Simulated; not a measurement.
# GeSe2 monolayer (2H) under biaxial strain in the plane of the sheet, part 2 of 3

Aim: how do the optical modes of GeSe2 monolayer (2H) shift and split under this strain?

DFT PBE, scalar-relativistic, plane waves, PAW; PAW set soft_1.

So far: The starting structure; Relaxation.

## Step 3: Tight relaxation

Phonons need small forces and stress, so the relaxation is finished with tight tolerances on 15×15×1 k points.

File input.yaml:

```yaml
crystal:
  lattice:
    - [3.5329731923, 0.0, 0.0]
    - [-1.7664865961, 3.0596445354, 0.0]
    - [0.0, 0.0, 30.46]
  atoms:
    - { symbol: Ge, position: [0.3333333333, 0.6666666667, 0.3282994091] }
    - { symbol: Se, position: [0.6666666667, 0.3333333333, 0.3836711088] }
    - { symbol: Se, position: [0.6666666667, 0.3333333333, 0.2729277093] }
  periodic: [true, true, false]
kpoints:
  mp_grid: { grid: [15, 15, 1] }
hamiltonian:
  xc: pbe
  pseudopotentials: { kind: paw, paw: { folder: soft_1 } }
scf:
  occupations: { method: methfessel_paxton, width: 0.2 }
output:
  forces: true
  stress: true
  eigenvalues: true
relax:
  adjacent_minimum: "off"
  f_tol: 0.001
  max_steps: 60
  cell: { stress_2d_tol: 0.002 }
```

Launch:

```console
$ dft run input.yaml --threads 4 --pin off --max-ram 16384MiB --backend cpu --events-out ev --progress --plain --runs-dir out
```

Numbers of over 12 decimals in the logs are rounded to 6 here.

What it wrote:

```text
[...]
Crystal: 3 atoms, lattice volume = 329.262 Å³
Basis set: ecut = 420 eV, 6371 PW (Γ), exchange–correlation on 48×48×432 points (8 copies of the dense FFT grid, shifted against one another)
Bands: 28, of which v1, the nominal top of the filled ones, is band 23 counted from 1 (22 counted from 0)
Symmetry: 12 space group operations
[...]
° read free of the cell's end (the report's vacuum.weakly_bound_levels)
--- Relaxed structure (5 steps of the walk, 4 accepted, 1 SCFs on fresh bases) ---
[...]
cell:  # Å, volume = 329.4779 Å³
    - [3.534133, -2.8877031625132568e-11, 0]
    - [-1.767066, 3.060649, 0]
    - [0, 0, 30.46]
  atoms:
    - { symbol: Ge, position: [0.333333, 0.666667, 0.328299] }
    - { symbol: Se, position: [0.666667, 0.333333, 0.383638] }
    - { symbol: Se, position: [0.666667, 0.333333, 0.272961] }
[key lines of the parts left out:]
SCF converged after 8 iterations
Free energy (F): -15232.675111 eV
Fermi energy:    -5.567642 eV
P = ½ c Tr σ = 0.0003 N/m
```

Elapsed: 42 s, on 4 threads of Arm Neoverse V1, shared host; peak memory 0.72 GiB; 2.7 min of CPU time.

Little changed from the start: no atom moved by 0.005 Å and no cell edge by 0.1 %.

Numbers from this step:

- area per atom: 3.606 Å²

The largest force component left is 0.0022 meV/Å, within the tolerances set.

## Step 4: Zone-centre response at rest

Phonons follow from the second derivative of the energy, found here by linear response.

The modes at rest are the reference of the series.

input.yaml, the sections that differ from step 3:

```yaml
crystal:
  lattice:
    - [3.5341328992, 0.0, 0.0]
    - [-1.7670664496, 3.0606488711, 0.0]
    - [0.0, 0.0, 30.46]
  atoms:
    - { symbol: Ge, position: [0.3333333333, 0.6666666667, 0.3282994091] }
    - { symbol: Se, position: [0.6666666667, 0.3333333333, 0.3836375169] }
    - { symbol: Se, position: [0.6666666667, 0.3333333333, 0.2729613012] }
  periodic: [true, true, false]
output:
  eigenvalues: true
phonons:
  method: dfpt
# kpoints, hamiltonian, scf: as in step 3
# relax: removed
```

What it wrote:

```text
Warning: crystal.symmetry: narrowed to the stabiliser of the run's FFT grids — unitary ops 12 → 6. A phonons.method: dfpt run fills in the rows of the dynamical matrix that it does not solve by its symmetry operations, which is exact only for operations that map its FFT grids onto themselves: filled in by any other, the frequencies could depend on the order in which like atoms are typed, or, by more than the grids' own error, on where the crystal sits among the grids' points. Excluded: 6 operations. The run can therefore solve more perturbations, solve them on more k-points, or both, and cost more. [rest of the remark cut]
[...]
Crystal: 3 atoms, lattice volume = 329.478 Å³
Basis set: ecut = 420 eV, 6371 PW (Γ), exchange–correlation on 48×48×432 points (8 copies of the dense FFT grid, shifted against one another)
Bands: 28, of which v1, the nominal top of the filled ones, is band 23 counted from 1 (22 counted from 0)
Symmetry: 12 space group operations
k-points: 64 of 225 (irreducible under 2 space group operations, time reversal used)
[...]
SCF iter  11: F=-15232.675111 eV  HF=-15232.675111 eV  |F-HF|=4.18e-11  |Δ(HF+E_count)|=   1.01e-9  S|Δr|=    0.00e0  Δρ=1.07e-8  dr2=4.74e-13  ethr=1.00e-12  ⟨swp⟩=14.1  Hψ=11927  notcnv=0
SCF 1 converged in 11 iterations: F = -15232.675111 eV  dr2 = 4.74e-13
[...]
DFPT response loops at Γ: preconditioner auto → none (partly filled bands, converged f_vac=0.765); β = 0.50; Broyden in place of MSR1
SCF converged after 11 iterations
[...]
Free energy (F): -15232.675111 eV
[...]
Internal energy: -15232.681333 eV  (E = F + TS)
E sigma→0 (E₀):  -15232.676666 eV
Entropy (-TS):   0.006223 eV (2.074 meV/atom)
Fermi energy:    -5.567642 eV
Step filling:    the computed levels leave a gap of 0.0000 eV = 0.0 smearing widths at the electron count; against every level under it full and every level over it empty, smearing changes F+E_penalty+E_count by +4.277 meV and its σ→0 estimate by +2.722 meV
[...]
--- Band table (eV; the first three rows and the last of 64) ---
  k-point 0: bands = [... 19 lower, -6.0198, -6.0198, -5.0134, -5.0134, -4.9267, -1.6087 (-1.6087°), -1.6087 (-1.6087°), -1.4737, ... 1 higher]
  k-point 1: bands = [... 19 lower, -6.6623, -6.1364, -5.3908, -5.0722, -4.5005, -1.7981 (-1.7981°), -1.4914 (-1.4914°), -1.1929, ... 1 higher]
  k-point 2: bands = [... 19 lower, -7.6868, -6.4304, -6.1903, -5.2308, -4.1774, -2.1051, -1.2215 (-1.2215°), -0.7048, ... 1 higher]
  k-point 63: bands = [... 19 lower, -9.5685, -9.2153, -7.2638, -6.2319, -5.0386, -2.5965, -0.7712, -0.3601, ... 1 higher]
  ° read free of the cell's end (the report's vacuum.weakly_bound_levels)
--- Phonons (Γ-DFPT): 6 representative perturbations + reference, on 64 of 225 k-points (Σ response iterations 22) ---
  ASR residual: 5.939e-5 → 0.000e0 eV/Å²; symmetrization residual: 2.813e-5 eV/Å²
  The last average, over the group as it would stand without the narrowing to the FFT grids, took up to 4.019e-5 eV/Å² of the zone centre's force constants
  ASR residual per site (eV/Å²): 2.63e-5 5.94e-5 4.98e-5
  Γ frequencies (cm⁻¹): -87.90 -87.90 0.00 0.00 0.00 132.05 132.05 172.12 181.13
  non-analytic LO–TO correction: not included (Born effective charges unavailable; polar crystals: no LO–TO splitting at Γ)
```

Run time: 1.8 min. Hardware: 4 threads; peak memory 2.1 GiB; 6.9 min of CPU time.

In the SCF lines HF is the Harris–Foulkes energy and dr2 the Hartree energy of the density residual, in eV; the loop may stop once dr2 is under the threshold and the program's other checks hold. Hψ counts applications of the Hamiltonian.

Numbers from this step:

```
sum-rule residual before enforcement                    : 5.94e-5 eV/Å²
point group                                             : -6m2
highest optical mode at the zone centre (no LO-TO term) : 181.1 cm⁻¹
lowest optical zone-centre mode                         : -87.9 cm⁻¹
```

Patterns of degenerate modes are one choice out of their space. The modes at Γ (shares of kinetic energy by element, %) (negative means imaginary):

| mode | frequency (cm⁻¹) | symmetry | Ge % | Se % |
| --- | --- | --- | --- | --- |
| 1 | -87.9 | E'' | 0 | 100 |
| 2 | -87.9 | E'' | 0 | 100 |
| 3 | 0.0 | acoustic | 31 | 69 |
| 4 | 0.0 | acoustic | 32 | 68 |
| 5 | 0.0 | acoustic | 32 | 68 |
| 6 | 132.1 | E' | 68 | 32 |
| 7 | 132.1 | E' | 68 | 32 |
| 8 | 172.1 | A2'' | 68 | 32 |
| 9 | 181.1 | A1' | 0 | 100 |

Displacements in mode 2 (-87.9 cm⁻¹), the largest set to 1:
```
Ge1  0.00  0.00  0.00
Se2  0.60  1.00  0.00
Se3 -0.60 -1.00  0.00
```

Displacements in mode 9 (181.1 cm⁻¹), the largest set to 1:
```
Ge1  0.00  0.00  0.00
Se2  0.00  0.00  1.00
Se3  0.00  0.00 -1.00
```

Before it was imposed, the acoustic sum rule was missed by 5.9e-5 eV/Å². Small misses are needed for a sound result but don't prove that mesh and cutoff are converged. The lowest optical mode is imaginary, 87.9i cm⁻¹, so the energy falls along it.

## Step 5: A member of the series: biaxial strain of +5 % in the plane of the sheet

The cell takes a biaxial strain of +5 % in the plane of the sheet. The cell is held, and the atoms relax in it.

input.yaml, the sections that differ from step 4:

```yaml
crystal:
  lattice:
    - [3.7108395442, 0.0, 0.0]
    - [-1.8554197721, 3.2136813146, 0.0]
    - [0.0, 0.0, 30.46]
  atoms:
    - { symbol: Ge, position: [0.3333333333, 0.6666666667, 0.3282994091] }
    - { symbol: Se, position: [0.6666666667, 0.3333333333, 0.3829686697] }
    - { symbol: Se, position: [0.6666666667, 0.3333333333, 0.2736301485] }
  periodic: [true, true, false]
output:
  forces: true
  stress: true
  eigenvalues: true
relax:
  adjacent_minimum: "off"
  f_tol: 0.001
  max_steps: 60
# kpoints, hamiltonian, scf: as in step 4
# phonons: removed
```

What it wrote:

```text
[...]
--- Relaxed structure (4 steps of the walk, 3 accepted, 0 SCFs on fresh bases) ---
  F+E_penalty+E_count = -15232.54238560 eV   max|allowed force component| = 7.271e-4 eV/Å
  cell:  # Å, volume = 363.2494 Å³
    - [3.710840, 0.0, 0.0]
    - [-1.855420, 3.213681, 0.0]
    - [0.0, 0.0, 30.46]
  atoms:
    - { symbol: Ge, position: [0.333333, 0.666667, 0.3282994091] }
    - { symbol: Se, position: [0.666667, 0.333333, 0.382771] }
    - { symbol: Se, position: [0.666667, 0.333333, 0.273827] }
[key lines of the parts left out:]
SCF converged after 4 iterations
Free energy (F): -15232.542386 eV
Fermi energy:    -5.818139 eV
P = ½ c Tr σ = -3.4434 N/m
```

It took 25 s on 4 threads; peak memory 0.76 GiB; 98 s of CPU time.

Step by step:

| step | energy less that of the first step (eV) | largest force component (eV/Å) |
| --- | --- | --- |
| 1 | 0.0000 | 0.0545 |
| 2 | 0.0005 | 0.0876 |
| 3 | -0.0003 | 0.0008 |
| 4 | -0.0003 | 0.0007 |

Relaxation step 2 was tried and not accepted.

Forces are held to the 12 operations that the run works with; a distortion that breaks them can't arise in this run.

The relaxed structure:

```
Ge Se
1.0
     3.71084    0.00000    0.00000
    -1.85542    3.21368    0.00000
     0.00000    0.00000   30.46000
Ge Se
1 2
Direct
  0.33333 0.66667 0.32830
  0.66667 0.33333 0.38277
  0.66667 0.33333 0.27383
```

This step gave:

| Item | Value |
| --- | --- |
| area per atom | 3.975 Å² |

The largest force component left is 0.73 meV/Å.

## Step 6: Modes of this member: biaxial strain of +5 % in the plane of the sheet

The zone-centre modes follow for biaxial strain of +5 % in the plane of the sheet.

input.yaml, the sections that differ from step 5:

```yaml
crystal:
  lattice:
    - [3.7108395442, 0.0, 0.0]
    - [-1.8554197721, 3.2136813146, 0.0]
    - [0.0, 0.0, 30.46]
  atoms:
    - { symbol: Ge, position: [0.3333333333, 0.6666666667, 0.3282994091] }
    - { symbol: Se, position: [0.6666666667, 0.3333333333, 0.3827713749] }
    - { symbol: Se, position: [0.6666666667, 0.3333333333, 0.2738274433] }
  periodic: [true, true, false]
output:
  eigenvalues: true
phonons:
  method: dfpt
# kpoints, hamiltonian, scf: as in step 5
# relax: removed
```

What it wrote:

```text
[...]
Crystal: 3 atoms, lattice volume = 363.249 Å³
Basis set: ecut = 420 eV, 7121 PW (Γ), exchange–correlation on 50×50×432 points (8 copies of the dense FFT grid, shifted against one another)
Bands: 28, of which v1, the nominal top of the filled ones, is band 23 counted from 1 (22 counted from 0)
Symmetry: 12 space group operations
k-points: 64 of 225 (irreducible under 2 space group operations, time reversal used)
[...]
SCF iter  11: F=-15232.542386 eV  HF=-15232.542386 eV  |F-HF|=8.00e-11  |Δ(HF+E_count)|=  9.77e-10  S|Δr|=    0.00e0  Δρ=3.54e-8  dr2=7.29e-12  ethr=1.00e-12  ⟨swp⟩=10.2  Hψ=12553  notcnv=0
SCF 1 converged in 11 iterations: F = -15232.542386 eV  dr2 = 7.29e-12
[...]
SCF converged after 11 iterations
[...]
Free energy (F): -15232.542386 eV
[...]
Internal energy: -15232.546016 eV  (E = F + TS)
E sigma→0 (E₀):  -15232.543293 eV
Entropy (-TS):   0.003630 eV (1.210 meV/atom)
Fermi energy:    -5.818155 eV
[...]
--- Band table (eV; the first three rows and the last of 64) ---
  k-point 0: bands = [... 19 lower, -6.5770, -6.5770, -5.6762, -5.4981, -5.4981, -2.2826, -2.2826, -2.2698, ... 1 higher]
  k-point 1: bands = [... 19 lower, -7.1441, -6.6718, -5.8026, -5.5429, -5.2449, -2.4106, -2.1747, -1.9958, ... 1 higher]
  k-point 2: bands = [... 19 lower, -7.4234, -6.9142, -6.4010, -5.6649, -4.8728, -2.5930, -1.9119, -1.4832, ... 1 higher]
  k-point 63: bands = [... 19 lower, -9.3318, -9.1452, -7.2488, -6.1036, -5.2423, -2.6491, -1.3423, -0.8095, ... 1 higher]
[...]
ASR residual: 1.666e-4 → 0.000e0 eV/Å²; symmetrization residual: 3.196e-5 eV/Å²
[...]
ASR residual per site (eV/Å²): 1.02e-4 1.67e-4 3.24e-5
  Γ frequencies (cm⁻¹): -114.56 -114.56 0.00 0.00 0.00 107.19 107.19 174.85 175.96
[...]
```

The job ended after 2.4 min (4 threads; peak memory 2.3 GiB; 9.2 min of CPU time).

Numbers from this step:

```
sum-rule residual before enforcement                    : 1.67e-4 eV/Å²
highest optical mode at the zone centre (no LO-TO term) : 176.0 cm⁻¹
lowest optical zone-centre mode                         : -114.6 cm⁻¹
```

Patterns of degenerate modes are one choice out of their space. The modes at Γ (shares of kinetic energy by element, %) (negative means imaginary):

| mode | frequency (cm⁻¹) | symmetry | Ge % | Se % |
| --- | --- | --- | --- | --- |
| 1 | -114.6 | E'' | 0 | 100 |
| 2 | -114.6 | E'' | 0 | 100 |
| 3 | 0.0 | acoustic | 31 | 69 |
| 4 | 0.0 | acoustic | 31 | 69 |
| 5 | 0.0 | acoustic | 31 | 69 |
| 6 | 107.2 | E' | 68 | 32 |
| 7 | 107.2 | E' | 68 | 32 |
| 8 | 174.8 | A2'' | 68 | 32 |
| 9 | 176.0 | A1' | 0 | 100 |

Displacements in mode 1 (-114.6 cm⁻¹), the largest set to 1:
```
Ge1  0.00  0.00  0.00
Se2  0.00  1.00  0.00
Se3  0.00 -1.00  0.00
```

Displacements in mode 8 (174.8 cm⁻¹), the largest set to 1:
```
Ge1  0.00  0.00  1.00
Se2  0.00  0.00 -0.46
Se3  0.00  0.00 -0.46
```

The lowest optical mode is imaginary, 114.6i cm⁻¹, so the energy falls along it, and the highest lies at 176.0 cm⁻¹.

For the highest optical mode at the zone centre (no LO-TO term), step 4 gave 181 cm⁻¹; this run, with strain 5 %, gives 176 cm⁻¹ (-3 %).

## Step 7: Relaxation of a member: biaxial strain of -3 % in the plane of the sheet

The cell takes a biaxial strain of -3 % in the plane of the sheet. The cell is held, and the atoms relax in it.

input.yaml, the sections that differ from step 6:

```yaml
crystal:
  lattice:
    - [3.4281089123, 0.0, 0.0]
    - [-1.7140544561, 2.968829405, 0.0]
    - [0.0, 0.0, 30.46]
  atoms:
    - { symbol: Ge, position: [0.3333333333, 0.6666666667, 0.3282994091] }
    - { symbol: Se, position: [0.6666666667, 0.3333333333, 0.3841964256] }
    - { symbol: Se, position: [0.6666666667, 0.3333333333, 0.2724023926] }
  periodic: [true, true, false]
output:
  forces: true
  stress: true
  eigenvalues: true
relax:
  adjacent_minimum: "off"
  f_tol: 0.001
  max_steps: 60
# kpoints, hamiltonian, scf: as in step 6
# phonons: removed
```

What it wrote:

```text
[...]
Crystal: 3 atoms, lattice volume = 310.006 Å³
Basis set: ecut = 420 eV, 6041 PW (Γ), exchange–correlation on 48×48×432 points (8 copies of the dense FFT grid, shifted against one another)
Bands: 28, of which v1, the nominal top of the filled ones, is band 23 counted from 1 (22 counted from 0)
Symmetry: 12 space group operations
[...]
--- Relaxed structure (5 steps of the walk, 5 accepted, 0 SCFs on fresh bases) ---
  F+E_penalty+E_count = -15232.62273853 eV   max|allowed force component| = 3.982e-5 eV/Å
  cell:  # Å, volume = 310.0058 Å³
    - [3.428109, -2.8867457328069575e-11, 0.0]
    - [-1.714054, 2.968829, 0.0]
    - [0.0, 0.0, 30.46]
  atoms:
    - { symbol: Ge, position: [0.333333, 0.666667, 0.3282994091] }
    - { symbol: Se, position: [0.666667, 0.333333, 0.384665] }
    - { symbol: Se, position: [0.666667, 0.333333, 0.271934] }
[key lines of the parts left out:]
SCF converged after 4 iterations
Free energy (F): -15232.622739 eV
Fermi energy:    -5.446095 eV
P = ½ c Tr σ = 2.6128 N/m
```

It took 27 s on 4 threads; peak memory 0.7 GiB; 1.8 min of CPU time.

(Part 2 of 3 ends here.)

[Logs are printed without paths, hosts, clocks, repeated set-up lines and the standing remarks that a program may print on its own settings, such as how far it seeks lower states.]

[Hosts, paths, dates, database ids (printed as entryN), source tags and the programs' standing remarks are cut or masked in the printed files.]
